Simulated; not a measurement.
## In2S2 monolayer in a perpendicular field

Aim: how the In2S2 monolayer screens a field along its normal, and what the field does to its bands. A positive field points along +c.

Method: plane-wave DFT, PBE-D3(BJ), built-in PAW.

Report form: the programs' logs are mostly left out.

### 1. Set-up

The cell holds 4 atoms: 2 S and 2 In. Cell: a = 3.900 Å, b = 3.900 Å, c = 41.013 Å, α = 90.0°, β = 90.0°, γ = 120.0°. Vacuum lies along c.

Coordinates:

```cif
data_structure
_symmetry_space_group_name_H-M 'P 1'
_symmetry_Int_Tables_number 1
_cell_length_a 3.9000
_cell_length_b 3.9000
_cell_length_c 41.0126
_cell_angle_alpha 90.000
_cell_angle_beta 90.000
_cell_angle_gamma 120.000
_cell_volume 540.23
loop_
_atom_site_label
_atom_site_type_symbol
_atom_site_fract_x
_atom_site_fract_y
_atom_site_fract_z
_atom_site_occupancy
S1 S 0.33333 0.66667 0.43889 1
In2 In 0.00000 0.00000 0.46538 1
In3 In 0.00000 0.00000 0.53462 1
S4 S 0.33333 0.66667 0.56111 1
```

### 2. Relaxing the slab

The starting cell is a guess, so the in-plane lattice and the atoms are relaxed first, with the slab cut off from its images along the normal.

input.yaml

```yaml
crystal:
  lattice:
    - [3.9, 0.0, 0.0]
    - [-1.95, 3.3774990748, 0.0]
    - [0.0, 0.0, 41.0125560965]
  atoms:
    - { symbol: S, position: [0.3333333333, 0.6666666667, 0.4388899818] }
    - { symbol: In, position: [0.0, 0.0, 0.465376457] }
    - { symbol: In, position: [0.0, 0.0, 0.534623543] }
    - { symbol: S, position: [0.3333333333, 0.6666666667, 0.5611100182] }
  periodic: [true, true, false]
kpoints:
  mp_grid: { grid: [12, 12, 1] }
hamiltonian:
  xc: pbe
  dispersion: d3bj
scf:
  occupations: { method: fermi_dirac, width: 0.05 }
  convergence: { dr2_threshold: 1.0e-09 }
relax:
  f_tol: 0.004
  max_steps: 90
  cell: {}
output:
  write_potential: true
  write_density: true
  volumetric_format: npy
```

The run is started by

```sh
dft run input.yaml --threads 2 --pin off --max-ram 3072MiB --backend cpu --events-out ev --progress --plain --runs-dir out
```

Run time: 39 s. Hardware: 2 threads of Intel Xeon 6975P-C (Granite Rapids), shared host; peak memory 0.8 GiB.

The steps of the relaxation:

```
step  energy less that of the first step (eV)  largest force component (eV/Å)  volume (Å³)
   1                                   0.0000                          0.7863       540.23
   2                                  -0.0134                          0.9980       532.85
   3                                  -0.0645                          0.0496       534.08
   4                                  -0.0649                          0.0090       533.54
   5                                  -0.0649                          0.0023       533.09
  6*                                  -0.0647                          0.0022       533.09
```

Relaxation steps marked * repeat the geometry before them on a plane-wave basis chosen anew for their cell, so energy and pressure can jump there.

Forces are held to the 12 operations that the run works with; a distortion that breaks them can't arise in this run.

| cell as run | before | after | change |
| --- | --- | --- | --- |
| a (Å) | 3.900 | 3.874 | -0.7 % |
| b (Å) | 3.900 | 3.874 | -0.7 % |

The atoms that moved most (Å, along periodic axes as changes of fractional coordinates times the final cell, across vacuum about the mean position):

| atom | dx | dy | dz | length |
| --- | --- | --- | --- | --- |
| S1 | 0.000 | 0.000 | -0.087 | 0.087 |
| S4 | 0.000 | 0.000 | 0.087 | 0.087 |
| In2 | 0.000 | 0.000 | 0.021 | 0.021 |
| In3 | 0.000 | 0.000 | -0.021 | 0.021 |

Final coordinates:

```xyz
4
Lattice="3.8741 0.0000 0.0000 -1.9371 3.3551 0.0000 0.0000 0.0000 41.0126" Properties=species:S:1:pos:R:3
S     0.0000    2.2367   17.9125
In    0.0000    0.0000   19.1071
In    0.0000    0.0000   21.9055
S     0.0000    2.2367   23.1001
```

Numbers from this step:

- gap on the k-mesh: 1.860 eV

The lattice constant a goes from 3.900 to 3.874 Å.

### 3. Atoms held, field 0

A sawtooth potential applies the field, turning back in the middle of the vacuum. With the dipole correction the typed value is the field outside the slab. The induced dipole is small, so the SCF threshold is tight.

The cell differs from the one that the last finished run ended in (c 41.013 → 23.188 Å).

input.yaml

```yaml
crystal:
  lattice:
    - [3.8741386653, 0.0, 0.0]
    - [-1.9370693326, 3.3551025019, 0.0]
    - [0.0, 0.0, 23.1875499268]
  atoms:
    - { symbol: S, position: [0.3333333333, 0.6666666667, 0.388139326] }
    - { symbol: In, position: [0.0, 0.0, 0.4396581095] }
    - { symbol: In, position: [0.0, 0.0, 0.5603418905] }
    - { symbol: S, position: [0.3333333333, 0.6666666667, 0.611860674] }
kpoints:
  mp_grid: { grid: [12, 12, 1] }
  band_path:
    path: [[0, 0, 0], [0.5, 0, 0], [0.33333333, 0.33333333, 0], [0, 0, 0]]
    npoints: 16
hamiltonian:
  xc: pbe
  dispersion: d3bj
scf:
  occupations: { method: fermi_dirac, width: 0.02585 }
  convergence: { dr2_threshold: 1.0e-10 }
efield:
  axis: 3
  dipole_correction: true
  ramp_position: 0.97
  ramp_width: 0.06
  amplitude: 0
output:
  dos: { projected: true, e_range: [-6, 5] }
  write_potential: true
  write_density: true
  volumetric_format: npy
  elf: true
```

It took 7.5 s on 2 threads; peak memory 0.6 GiB; 15 s of CPU time.

Numbers from this step:

```yaml
dipole_along_the_normal: 4.99e-7 e·Å
gap_along_the_path: 1.856 eV
smallest_direct_gap_along_the_path: 1.945 eV
ionisation_energy_upper_face: 6.407 eV
electron_affinity_upper_face: 4.550 eV
gap_the_smaller_of_path_and_mesh: 1.856 eV
```

Running mean over a fixed 2.8 Å (it still follows the layers) of the planar mean; the ramp of the sawtooth is left out. The electron's electrostatic potential energy less the Fermi level by z:

```
z (Å)  electron's electrostatic potential energy less the Fermi level (eV)
  3.0                                                                 5.44
  3.5                                                                 5.44
  4.0                                                                 5.44
  4.5                                                                 5.44
  5.0                                                                 5.44
  5.5                                                                 5.43
  6.0                                                                 5.41
  6.5                                                                 5.31
  7.0                                                                 4.81
  7.5                                                                 3.34
  8.0                                                                 1.28
  8.5                                                                -1.11
  9.0                                                                -3.52
  9.5                                                                -5.28
 10.0                                                                -5.35
 10.5                                                                -4.17
 11.0                                                                -3.01
 11.5                                                                -2.67
 12.0                                                                -2.80
 12.5                                                                -3.67
 13.0                                                                -4.96
 13.5                                                                -5.55
 14.0                                                                -4.32
 14.5                                                                -2.02
 15.0                                                                0.398
 15.5                                                                 2.62
 16.0                                                                 4.37
 16.5                                                                 5.20
 17.0                                                                 5.39
 17.5                                                                 5.43
 18.0                                                                 5.44
 18.5                                                                 5.44
 19.0                                                                 5.44
 19.5                                                                 5.44
 20.0                                                                 5.44
```

The density of states has structure finer than the step of the table below, so its rows give means over 0.2 eV, whole bins alone (the curve runs from -6 to 2.88 eV). Peaks (eV: height): -5.64: 7.55, -3.63: 8.35, -2.77: 14.0, -2.50: 11.3, -1.73: 5.56, -0.98: 15.1, 1.83: 5.63.

Density of states against energy, zero at the Fermi level of the run, which the smearing sets inside the gap; means over each step:

```
energy (eV)  density of states (states/eV a cell)
       -5.8                                  1.14
       -5.6                                  3.01
       -5.4                                  1.15
       -5.2                                 0.843
       -5.0                                 0.695
       -4.8                                 0.613
       -4.6                                 0.544
       -4.4                                 0.535
       -4.2                                 0.792
       -4.0                                  1.47
       -3.8                                  1.53
       -3.6                                  5.68
       -3.4                                  1.95
       -3.2                                  1.91
       -3.0                                  3.95
       -2.8                                  6.67
       -2.6                                  4.94
       -2.4                                  6.56
       -2.2                                  2.22
       -2.0                                  1.93
       -1.8                                  2.96
       -1.6                                  2.27
       -1.4                                  1.48
       -1.2                                  1.59
       -1.0                                  3.94
       -0.8                                     0
       -0.6                                     0
       -0.4                                     0
       -0.2                                     0
        0.0                                     0
        0.2                                     0
        0.4                                     0
        0.6                                     0
        0.8                                7.6e-4
        1.0                                0.0923
        1.2                                 0.218
        1.4                                 0.312
        1.6                                  1.64
        1.8                                  3.41
        2.0                                  4.25
        2.2                                  4.02
        2.4                                  3.01
        2.6                                  1.24
```

Projected DOS per atom over height of the atomic layer and energy from the Fermi level. Layers: S In In S from below.

Ten even steps from '_' (0.00 states/eV) to '@' (2.80 states/eV), each cell a mean:
```
__....__
::----::
::----::
________
________
________
________
________
________
::____::
........
--....--
--____--
@@....@@
++....++
--....--
--....--
..____..
________
________
........
........
```
Columns: height of the atomic layer (Å) from 9 to 14.2 (not evenly spaced); rows upwards: energy from the Fermi level (eV) from -5.96 to 2.86.

Electronic bands along the path, in eV, zero at the Fermi level of the run, which the smearing sets inside the gap:

```
  point  band 16  band 17  band 18  band 19  band 20  band 21  band 22  band 23
      Γ    -1.68    -1.62    -1.62    -1.06     0.89     2.33     4.66     4.66
halfway    -2.80    -2.23    -2.11    -1.02     2.04     2.33     4.21     4.24
      M    -2.68    -2.58    -2.52    -1.78     1.47     1.79     3.50     3.97
halfway    -3.32    -2.94    -2.42    -1.77     1.81     2.27     3.73     4.10
      K    -3.91    -2.75    -2.34    -1.86     1.76     2.57     3.30     4.34
halfway    -2.74    -2.72    -2.52    -1.05     2.32     2.64     3.88     4.61
      Γ    -1.68    -1.62    -1.62    -1.06     0.89     2.33     4.66     4.66
```

Valence density in the ca plane at fractional y = 0.667, with atoms of S within 0.2 Å of it. It is the smooth field of the valence electrons, not physical close to the nuclei.

Values in units of 1e-1 e/Å³, 6 rows by 16 columns, each cell a mean:
```
0.0 0.0 0.0 0.0 0.0 0.0 0.2 0.9 2.3 1.6 1.1 2.4 1.4 0.4 0.0 0.0
0.0 0.0 0.0 0.0 0.0 0.0 0.3 1.4 2.2 1.3 1.0 2.1 1.7 0.6 0.1 0.0
0.0 0.0 0.0 0.0 0.0 0.1 1.5 6.4 3.6 0.7 0.5 2.1 6.5 3.2 0.2 0.0
0.0 0.0 0.0 0.0 0.0 0.1 4.0 8.3 6.2 0.6 0.3 3.1 8.1 7.3 0.4 0.0
0.0 0.0 0.0 0.0 0.0 0.1 3.3 9.2 5.7 0.6 0.3 2.8 9.0 6.5 0.4 0.0
0.0 0.0 0.0 0.0 0.0 0.1 1.0 4.2 2.9 0.9 0.6 1.9 4.5 2.0 0.1 0.0
```
Columns run along c (16.0 Å, from fractional 0.07 to 0.76 of the cell), rows up along a (3.9 Å). Atoms in or near the plane, at fractional coordinates: S at (0.39, 0.33), S at (0.61, 0.33).

Electrostatic potential energy in the ca plane at fractional y = 0.667, with atoms of S within 0.2 Å of it. With pseudopotentials it is smooth inside the atoms' cores, unlike the true potential.

Ten even steps from '0' (-35 eV) to '9' (4 eV), each cell a mean:
```
99999999999999999999988777899877788999999999
99999999999999999999987767888876788999999999
99999999999999999999988778899887788999999999
99999999999999999998888888999988888889999999
99999999999999999986336889999998863368999999
99999999999999999971001799999999710017999999
99999999999999999960100699999998601106999999
99999999999999999971002799999999720017999999
99999999999999999986446889999998864468999999
99999999999999999999888888899888888899999999
```
Columns run along c (16.0 Å, from fractional 0.07 to 0.76 of the cell; values clipped at the 3rd and 97th percentile), rows up along a (3.9 Å). Atoms in or near the plane, at fractional coordinates: S at (0.39, 0.33), S at (0.61, 0.33).

ELF in the ca plane at fractional y = 0.667, with atoms of S within 0.2 Å of it. It is the smooth field of the valence electrons, not physical close to the nuclei.

Values, 6 rows by 16 columns, each cell a mean:
```
0.00 0.00 0.00 0.00 0.00 0.01 0.06 0.18 0.20 0.31 0.39 0.22 0.19 0.10 0.02 0.00
0.00 0.00 0.00 0.00 0.00 0.02 0.16 0.33 0.23 0.29 0.35 0.21 0.32 0.23 0.05 0.00
0.00 0.00 0.00 0.00 0.01 0.19 0.68 0.81 0.57 0.17 0.14 0.39 0.78 0.77 0.35 0.03
0.00 0.00 0.00 0.00 0.03 0.36 0.86 0.45 0.68 0.14 0.05 0.54 0.44 0.85 0.58 0.08
0.00 0.00 0.00 0.00 0.02 0.33 0.84 0.62 0.68 0.14 0.06 0.52 0.60 0.86 0.54 0.07
0.00 0.00 0.00 0.00 0.01 0.13 0.55 0.73 0.45 0.20 0.20 0.31 0.69 0.66 0.25 0.02
```
Columns run along c (16.0 Å, from fractional 0.07 to 0.76 of the cell), rows up along a (3.9 Å). Atoms in or near the plane, at fractional coordinates: S at (0.39, 0.33), S at (0.61, 0.33).

The gap is 1.86 eV, with the valence edge 6.41 eV and the conduction edge 4.55 eV under the upper vacuum level.

### 4. Single point, field 0.1 V/Å

Edit input.yaml of step 3 so:

```diff
@@ -26,5 +26,4 @@
   ramp_width: 0.06
-  amplitude: 0
+  amplitude: 0.1
 output:
-  dos: { projected: true, e_range: [-6, 5] }
   write_potential: true
@@ -32,2 +31 @@
   volumetric_format: npy
-  elf: true
```

The job ended after 8.2 s (2 threads; peak memory 0.56 GiB; 16 s of CPU time).

The dipole is 0.0489 e·Å, and the gap 1.856 eV.

### 5. Atoms held, field -0.1 V/Å

Edit input.yaml of step 4 so:

```diff
@@ -26,3 +26,3 @@
   ramp_width: 0.06
-  amplitude: 0.1
+  amplitude: -0.1
 output:
```

Run time: 7.7 s. Hardware: 2 threads; peak memory 0.55 GiB; 15 s of CPU time.

The dipole is -0.0489 e·Å, and the gap 1.856 eV.

### 6. Response, atoms held

This step: plane-wave DFT, PBE-D3(BJ), built-in PAW; response to a field along the normal, atoms held.

The dipoles give the slope, and the difference of two potentials shows where the field is screened.

Numbers from this step:

```yaml
equivalent_conductor_thickness_p_eps_0ae: 6.802 Å
distance_between_the_outer_atoms: 5.188 Å
```

Dipole of the cell against applied field:

| applied field (V/Å) | dipole of the cell (e·Å) |
| --- | --- |
| -0.1000 | -0.0489 |
| 0.0000 | 5.0e-7 |
| 0.1000 | 0.0489 |

Local field over the applied field, running mean. From the potentials at -0.1 and 0.1 V/Å; running mean over 2.5 Å. Local field over applied field against z:

```csv
z (Å),local field over applied field
4.5,0.999
5.0,0.997
5.5,0.991
6.0,0.974
6.5,0.931
7.0,0.836
7.5,0.686
8.0,0.513
8.5,0.337
9.0,0.190
9.5,0.111
10.0,0.0848
10.5,0.0767
11.0,0.0873
11.5,0.105
12.0,0.0952
12.5,0.0780
13.0,0.0805
13.5,0.0969
14.0,0.152
14.5,0.276
15.0,0.446
15.5,0.623
16.0,0.785
16.5,0.902
17.0,0.962
17.5,0.987
18.0,0.996
18.5,0.999
19.0,1.000
```

Electrons, planar mean, per unit field. Table of induced electron density by z:

| z (Å) | induced electron density (e/Å³ per V/Å) |
| --- | --- |
| 4.06 | 1.2e-6 |
| 4.49 | 3.4e-6 |
| 4.93 | 9.6e-6 |
| 5.22 | 1.9e-5 |
| 5.65 | 5.2e-5 |
| 6.09 | 1.4e-4 |
| 6.52 | 3.5e-4 |
| 6.96 | 8.3e-4 |
| 7.25 | 0.00141 |
| 7.68 | 0.00272 |
| 8.12 | 0.00358 |
| 8.55 | 0.00222 |
| 8.99 | 8.4e-4 |
| 9.42 | 6.4e-4 |
| 9.71 | 4.6e-5 |
| 10.14 | -0.00107 |
| 10.58 | -4.5e-4 |
| 11.01 | 8.4e-4 |
| 11.45 | 4.1e-4 |
| 11.74 | -4.1e-4 |
| 12.17 | -8.4e-4 |
| 12.61 | 4.5e-4 |
| 13.04 | 0.00107 |
| 13.48 | -4.6e-5 |
| 13.77 | -6.4e-4 |
| 14.20 | -8.4e-4 |
| 14.64 | -0.00222 |
| 15.07 | -0.00358 |
| 15.51 | -0.00272 |
| 15.94 | -0.00141 |
| 16.23 | -8.3e-4 |
| 16.67 | -3.5e-4 |
| 17.10 | -1.4e-4 |
| 17.54 | -5.2e-5 |
| 17.97 | -1.9e-5 |
| 18.26 | -9.6e-6 |
| 18.70 | -3.4e-6 |
| 19.13 | -1.2e-6 |

The smaller of the gaps on the path and on the k-mesh, counted as 0 under 0.03 eV. The gap stays at 1.86 eV for applied field from -0.1 to 0.1 V/Å.

By hand: between -0.1 and 0.1 V/Å the dipole changes by 0.09771 e·Å, a slope of 0.4886 e·Å²/V. A perfect conductor of thickness t has p = ε₀AEt, so t = 180.95 × 0.4886 / 12.998 = 6.80 Å (e/ε₀ = 180.95 V·Å, A in Å²).

The induced dipole is that of a conductor 6.80 Å thick.

### 7. Outcome

```json
{"gap without field": "1.86 eV", "ionisation energy, upper face": "6.41 eV", "electron affinity, upper face": "4.55 eV", "equivalent conductor thickness, atoms held": "6.80 Å"}
```

What this shows: The induced dipole equals that of a perfect conductor 6.80 Å thick, while the outer atoms lie 5.19 Å apart; an out-of-plane ε follows only once a thickness t is chosen, by 1 − 1/ε = 6.80 Å / t. The gap stays within 0.01 eV of 1.86 eV over the fields run, up to 0.1 V/Å in size. Semilocal functionals give gaps that are too small, and excitons are not included. Spin-orbit coupling is left out, which matters for the bands of elements this heavy.

[Logs are printed without paths, hosts, clocks, repeated set-up lines and the standing remarks that a program may print on its own settings, such as how far it seeks lower states.]

[Hosts, paths, dates, database ids (printed as entryN), source tags and the programs' standing remarks are cut or masked in the printed files.]

[Maps of the electrostatic potential energy from the program leave out the sawtooth potential of an applied field or a dipole correction, so their vacuum need not be flat; planar profiles and work functions include it.]

[The density of states shown here was stored with 400 of the rows of the run's finer table, so its peaks can read low, often by over a quarter, or be missed, and its means over a window can be off by a tenth or more.]
